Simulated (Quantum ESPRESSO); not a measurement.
# CO2 (invented, CdI2 type): band edges, effective masses and transport

How do electrons and holes move in CO2 (invented, CdI2 type)? Find the band edges, their curvature and the transport coefficients against doping.

Calculated with Quantum ESPRESSO 7.5; DFT PBEsol, scalar-relativistic, plane waves, GBRV ultrasoft pseudopotentials.

### 1. Set-up

It takes space group P-3m1 (No. 164, trigonal). Conventional cell: a = 2.263 Å, b = 2.263 Å, c = 4.748 Å, α = 90.00°, β = 90.00°, γ = 120.00°. Nearest to C lie 6 O at 1.60 Å. O has 3 C at 1.60 Å nearest. Farther neighbours and most contacts between anions are not listed.

### 2. A first look on a coarse mesh

A coarse mesh with broad smearing shows cheaply whether there is a gap and how far the cell is from rest. The later settings follow from it.

The input, probe.in:

```
&CONTROL
  calculation = 'scf'
  prefix      = 'x'
  outdir      = './tmp'
  pseudo_dir  = './pseudo'
  tprnfor     = .true.
  tstress     = .true.
  verbosity   = 'high'
/
&SYSTEM
  ibrav       = 0
  nat         = 3
  ntyp        = 2
  ecutwfc     = 45.0
  ecutrho     = 270.0
  occupations = 'smearing'
  smearing    = 'gaussian'
  degauss     = 0.01
/
&ELECTRONS
  conv_thr         = 1.0d-07
  mixing_beta      = 0.7
  electron_maxstep = 100
/
ATOMIC_SPECIES
 C      12.0110  C.upf
 O      15.9990  O.upf
CELL_PARAMETERS angstrom
     2.262739861    0.000000000    0.000000000
    -1.131369930    1.959590201    0.000000000
     0.000000000    0.000000000    4.747520000
ATOMIC_POSITIONS crystal
 C      0.000000000   0.000000000   0.000000000
 O      0.333333333   0.666666667   0.194577000
 O      0.666666667   0.333333333   0.805423000
K_POINTS automatic
 9 9 4 0 0 0
```

Launch:

```sh
OMP_NUM_THREADS=1 mpirun -n 4 pw.x -nk 4 -in probe.in > probe.out
```

What it wrote:

```text
Program PWSCF v.7.5

     This program is part of the open-source Quantum ESPRESSO suite
     for quantum simulation of materials; please cite
         "P. Giannozzi et al., J. Phys.:Condens. Matter 21 395502 (2009);
         "P. Giannozzi et al., J. Phys.:Condens. Matter 29 465901 (2017);
         "P. Giannozzi et al., J. Chem. Phys. 152 154105 (2020);
     in publications or presentations arising from this work. More details at

     Message from routine setup:
     using ibrav=0 with symmetry is DISCOURAGED, use correct ibrav instead

     G-vector sticks info
     --------------------
     sticks:   dense  smooth     PW     G-vecs:    dense   smooth      PW
     Sum         349     223     73                10691     5733    1115

     Using Slab Decomposition

     bravais-lattice index     =            0
     lattice parameter (alat)  =       4.2760  a.u.
     unit-cell volume          =     142.0572 (a.u.)^3
     number of atoms/cell      =            3
     number of atomic types    =            2
     number of electrons       =        16.00
     number of Kohn-Sham states=           12
     kinetic-energy cutoff     =      45.0000  Ry
     charge density cutoff     =     270.0000  Ry
     scf convergence threshold =      1.0E-07
     mixing beta               =       0.7000
     number of iterations used =            8  plain     mixing
     Exchange-correlation= SLA  PW   PSX  PSC
                           (   1   4  10   8   0   0   0)

     celldm(1)=   4.275959  celldm(2)=   0.000000  celldm(3)=   0.000000
     celldm(4)=   0.000000  celldm(5)=   0.000000  celldm(6)=   0.000000

     crystal axes: (cart. coord. in units of alat)
               a(1) = (   1.000000   0.000000   0.000000 )
               a(2) = (  -0.500000   0.866025   0.000000 )
               a(3) = (   0.000000   0.000000   2.098129 )

     reciprocal axes: (cart. coord. in units 2 pi/alat)
               b(1) = (  1.000000  0.577350 -0.000000 )
               b(2) = (  0.000000  1.154701  0.000000 )
               b(3) = (  0.000000 -0.000000  0.476615 )

     PseudoPot. # 1 for C  read from file:
     ./pseudo/C.upf
     Pseudo is Ultrasoft + core correction, Zval =  4.0
     Using radial grid of  721 points,  4 beta functions with:
                l(1) =   0
                l(2) =   0
                l(3) =   1
                l(4) =   1
     Q(r) pseudized with  8 coefficients,  rinner =    1.100   1.100   1.100

     PseudoPot. # 2 for O  read from file:
     ./pseudo/O.upf
     Pseudo is Ultrasoft + core correction, Zval =  6.0
     Using radial grid of  737 points,  5 beta functions with:
                l(1) =   0
                l(2) =   0
                l(3) =   1
                l(4) =   1
                l(5) =   2
     Q(r) pseudized with  8 coefficients,  rinner =    0.900   0.900   0.900
                                                       0.900   0.900

     atomic species   valence    mass     pseudopotential
     C                 4.00    12.01100     C ( 1.00)
     O                 6.00    15.99900     O ( 1.00)

     12 Sym. Ops., with inversion, found

                                    s                        frac. trans.

      isym =  1     identity

 cryst.   s( 1) = (     1          0          0      )
                  (     0          1          0      )
                  (     0          0          1      )

 cart.    s( 1) = (  1.0000000 -0.0000000  0.0000000 )
                  (  0.0000000  1.0000000  0.0000000 )
                  (  0.0000000  0.0000000  1.0000000 )

      isym =  2     180 deg rotation - cart. axis [1,0,0]

 cryst.   s( 2) = (     1          0          0      )
                  (    -1         -1          0      )
                  (     0          0         -1      )

 cart.    s( 2) = (  1.0000000 -0.0000000  0.0000000 )
                  (  0.0000000 -1.0000000  0.0000000 )
                  (  0.0000000  0.0000000 -1.0000000 )

      isym =  3     120 deg rotation - cryst. axis [0,0,1]

 cryst.   s( 3) = (     0          1          0      )
                  (    -1         -1          0      )
                  (     0          0          1      )

 cart.    s( 3) = ( -0.5000000 -0.8660254  0.0000000 )
                  (  0.8660254 -0.5000000  0.0000000 )
                  (  0.0000000  0.0000000  1.0000000 )

      isym =  4     120 deg rotation - cryst. axis [0,0,-1]

 cryst.   s( 4) = (    -1         -1          0      )
                  (     1          0          0      )
                  (     0          0          1      )

 cart.    s( 4) = ( -0.5000000  0.8660254  0.0000000 )
                  ( -0.8660254 -0.5000000  0.0000000 )
                  (  0.0000000  0.0000000  1.0000000 )

      isym =  5     180 deg rotation - cryst. axis [0,1,0]

 cryst.   s( 5) = (    -1         -1          0      )
[...]
cart.    s( 5) = ( -0.5000000 -0.8660254  0.0000000 )
[...]
isym =  6     180 deg rotation - cryst. axis [1,1,0]

 cryst.   s( 6) = (     0          1          0      )
[...]
cart.    s( 6) = ( -0.5000000  0.8660254  0.0000000 )
[...]
isym =  7     inversion

 cryst.   s( 7) = (    -1          0          0      )
[...]
cart.    s( 7) = ( -1.0000000  0.0000000  0.0000000 )
[...]
isym =  8     inv. 180 deg rotation - cart. axis [1,0,0]

 cryst.   s( 8) = (    -1          0          0      )
[...]
cart.    s( 8) = ( -1.0000000  0.0000000  0.0000000 )
[...]
isym =  9     inv. 120 deg rotation - cryst. axis [0,0,1]

 cryst.   s( 9) = (     0         -1          0      )
[...]
cart.    s( 9) = (  0.5000000  0.8660254  0.0000000 )
[...]
isym = 10     inv. 120 deg rotation - cryst. axis [0,0,-1]

 cryst.   s(10) = (     1          1          0      )
[...]
cart.    s(10) = (  0.5000000 -0.8660254  0.0000000 )
[...]
isym = 11     inv. 180 deg rotation - cryst. axis [0,1,0]

 cryst.   s(11) = (     1          1          0      )
                  (     0         -1          0      )
                  (     0          0          1      )

 cart.    s(11) = (  0.5000000  0.8660254  0.0000000 )
                  (  0.8660254 -0.5000000  0.0000000 )
                  (  0.0000000  0.0000000  1.0000000 )

      isym = 12     inv. 180 deg rotation - cryst. axis [1,1,0]

 cryst.   s(12) = (     0         -1          0      )
[...]
k = 0.1111 0.5774 0.1192 (   723 PWs)   bands (ev):

[...]
k = 0.1111 0.5774-0.2383 (   712 PWs)   bands (ev):

[...]
k = 0.2222 0.3849 0.0000 (   731 PWs)   bands (ev):

[...]
k = 0.2222 0.3849 0.1192 (   717 PWs)   bands (ev):

[...]
k = 0.2222 0.3849-0.2383 (   714 PWs)   bands (ev):

[...]
k = 0.2222 0.5132 0.0000 (   714 PWs)   bands (ev):

[...]
k = 0.2222 0.5132 0.1192 (   718 PWs)   bands (ev):

[...]
k = 0.2222 0.5132-0.2383 (   720 PWs)   bands (ev):

[...]
k = 0.3333 0.5774 0.0000 (   720 PWs)   bands (ev):

[...]
k = 0.3333 0.5774 0.1192 (   720 PWs)   bands (ev):

[...]
k = 0.3333 0.5774-0.2383 (   714 PWs)   bands (ev):

[...]
occupation numbers
[...]
k = 0.0000 0.1283-0.1192 (   733 PWs)   bands (ev):

[...]
occupation numbers
[...]
k = 0.0000 0.2566-0.1192 (   732 PWs)   bands (ev):

[...]
occupation numbers
[...]
k = 0.0000 0.3849-0.1192 (   723 PWs)   bands (ev):

[...]
occupation numbers
[...]
k = 0.0000 0.5132-0.1192 (   717 PWs)   bands (ev):

   -13.6063 -11.0556  -4.7003  -2.4852   1.7700   2.8272   5.8468   6.4771
    11.7723  15.6551  16.6296  17.3146

     occupation numbers
     1.0000   1.0000   1.0000   1.0000   1.0000   1.0000   1.0000   1.0000
     0.0000   0.0000   0.0000   0.0000

          k =-0.1111 0.3208-0.1192 (   729 PWs)   bands (ev):

   -16.1372 -11.4932  -1.5374  -0.1808   1.2432   3.5554   5.6395   6.1747
    13.3557  15.5397  16.7168  17.1830

     occupation numbers
     1.0000   1.0000   1.0000   1.0000   1.0000   1.0000   1.0000   1.0000
     0.0000   0.0000   0.0000   0.0000

          k =-0.1111 0.4491-0.1192 (   720 PWs)   bands (ev):

   -14.3062 -10.8091  -4.0977  -1.6397   1.1086   2.5329   5.5169   6.2461
    12.6696  16.1764  16.5346  17.4322

     occupation numbers
     1.0000   1.0000   1.0000   1.0000   1.0000   1.0000   1.0000   1.0000
     0.0000   0.0000   0.0000   0.0000

          k =-0.2222 0.5132-0.1192 (   718 PWs)   bands (ev):

   -12.7590 -10.7743  -4.7313  -2.1152  -0.2228   1.4478   4.9714   6.1230
    13.4031  16.2596  17.4612  17.5330

     occupation numbers
     1.0000   1.0000   1.0000   1.0000   1.0000   1.0000   1.0000   1.0000
     0.0000   0.0000   0.0000   0.0000

     the Fermi energy is     9.5200 ev

!    total energy              =     -75.56427781 Ry
     estimated scf accuracy    <       0.00000005 Ry
     smearing contrib. (-TS)   =      -0.00000000 Ry
     internal energy E=F+TS    =     -75.56427781 Ry

     The total energy is F=E-TS. E is the sum of the following terms:
     one-electron contribution =     -30.86949765 Ry
     hartree contribution      =      25.82508891 Ry
     xc contribution           =     -17.94466805 Ry
     ewald contribution        =     -52.57520103 Ry

     convergence has been achieved in   7 iterations

     Forces acting on atoms (cartesian axes, Ry/au):

     atom    1 type  1   force =     0.00000000    0.00000000    0.00000000
     atom    2 type  2   force =     0.00000000   -0.00000000   -0.07268717
     atom    3 type  2   force =    -0.00000000   -0.00000000    0.07268717
     The non-local contrib.  to forces
     atom    1 type  1   force =     0.00000000    0.00000000    0.00000000
     atom    2 type  2   force =     0.00000000   -0.00000000   -1.73198691
     atom    3 type  2   force =     0.00000000   -0.00000000    1.73198691
     The ionic contribution  to forces
     atom    1 type  1   force =     0.00000000    0.00000000    0.00000000
     atom    2 type  2   force =     0.00000001   -0.00000000   15.29219395
     atom    3 type  2   force =    -0.00000001    0.00000000  -15.29219395
     The local contribution  to forces
     atom    1 type  1   force =     0.00000000    0.00000000    0.00000000
     atom    2 type  2   force =     0.00000007   -0.00000004  -13.64228067
     atom    3 type  2   force =    -0.00000007    0.00000004   13.64228067
     The core correction contribution to forces
     atom    1 type  1   force =    -0.00000000   -0.00000000   -0.00000000
     atom    2 type  2   force =     0.00000000   -0.00000000    0.00847805
     atom    3 type  2   force =    -0.00000000    0.00000000   -0.00847805
     The Hubbard contrib.    to forces
     atom    1 type  1   force =     0.00000000    0.00000000    0.00000000
     atom    2 type  2   force =     0.00000000    0.00000000    0.00000000
     atom    3 type  2   force =     0.00000000    0.00000000    0.00000000
     The SCF correction term to forces
     atom    1 type  1   force =    -0.00000000   -0.00000000   -0.00000000
     atom    2 type  2   force =    -0.00000000    0.00000000    0.00090841
     atom    3 type  2   force =     0.00000000   -0.00000000   -0.00090841

     Total force =     0.102795     Total SCF correction =     0.001285

     Computing stress (Cartesian axis) and pressure

          total   stress  (Ry/bohr**3)                   (kbar)     P=      143.72
   0.00229807  -0.00000000  -0.00000000          338.06       -0.00       -0.00
  -0.00000000   0.00229807  -0.00000000           -0.00      338.06       -0.00
   0.00000000   0.00000000  -0.00166508            0.00        0.00     -244.94

     kinetic stress (kbar)  24700.25     -0.00      0.00
                               -0.00  24700.25      0.00
                                0.00      0.00  25379.36

     local   stress (kbar) -38613.16     -0.00     -0.00
                               -0.00 -38613.16      0.00
                               -0.00      0.00  36989.14

     nonloc. stress (kbar)   3653.65     -0.00      0.00
                               -0.00   3653.65      0.00
                                0.00      0.00   3617.97

     hartree stress (kbar)  19348.63      0.00      0.00
                                0.00  19348.63      0.00
                                0.00      0.00 -11954.49

     exc-cor stress (kbar)  -5076.59      0.00      0.00
                                0.00  -5076.59      0.00
                                0.00      0.00  -5093.79

     corecor stress (kbar)   -695.39      0.00     -0.00
                                0.00   -695.39      0.00
                               -0.00      0.00   -698.39

     ewald   stress (kbar)  -2979.34     -0.00      0.00
                               -0.00  -2979.34     -0.00
                                0.00     -0.00 -48484.74

     hubbard stress (kbar)      0.00      0.00      0.00
                                0.00      0.00      0.00
                                0.00      0.00      0.00

     DFT-D   stress (kbar)      0.00      0.00      0.00
[...]
XDM     stress (kbar)      0.00      0.00      0.00
[...]
dft-nl  stress (kbar)      0.00      0.00      0.00
                                0.00      0.00      0.00
                                0.00      0.00      0.00

     TS-vdW  stress (kbar)      0.00      0.00      0.00
                                0.00      0.00      0.00
                                0.00      0.00      0.00

     MDB     stress (kbar)      0.00      0.00      0.00
                                0.00      0.00      0.00
                                0.00      0.00      0.00

     3D-RISM stress (kbar)      0.00      0.00      0.00
                                0.00      0.00      0.00
                                0.00      0.00      0.00

     Writing all to output data dir ./tmp/x.save/ :
     XML data file, charge density, pseudopotentials, collected wavefunctions

   JOB DONE.
```

It took 1.8 s on 4 MPI ranks of Arm Neoverse V1, shared host; peak memory 0.08 GiB.

A gap read on the k-mesh alone can miss the band edges.

Numbers from this step:

```yaml
free_energy: -1028.1044 eV
energy_per_atom: -342.7015 eV
volume_per_atom: 7.017 Å³
pressure: 14.37 GPa
gap_on_the_ground_state_mesh: 4.611 eV
```

Force by atom:

| atom | x (eV/Å) | y (eV/Å) | z (eV/Å) | size |
| --- | --- | --- | --- | --- |
| C1 | 0.00 | 0.00 | 0.00 | 0.00 |
| O2 | 0.00 | 0.00 | -1.87 | 1.87 |
| O3 | 0.00 | 0.00 | 1.87 | 1.87 |

The cell starts compressed (14.4 GPa), and the mesh shows a gap of 4.61 eV.

(Continued in part 2 of 7.)

[Launcher and loader lines and one remark on files are left out of these logs.]

[Logs are printed without paths, hosts, clocks, repeated set-up lines and the standing remarks that a program may print on its own settings, such as how far it seeks lower states.]

[Hosts, paths, dates, database ids (printed as entryN), source tags and the programs' standing remarks are cut or masked in the printed files.]
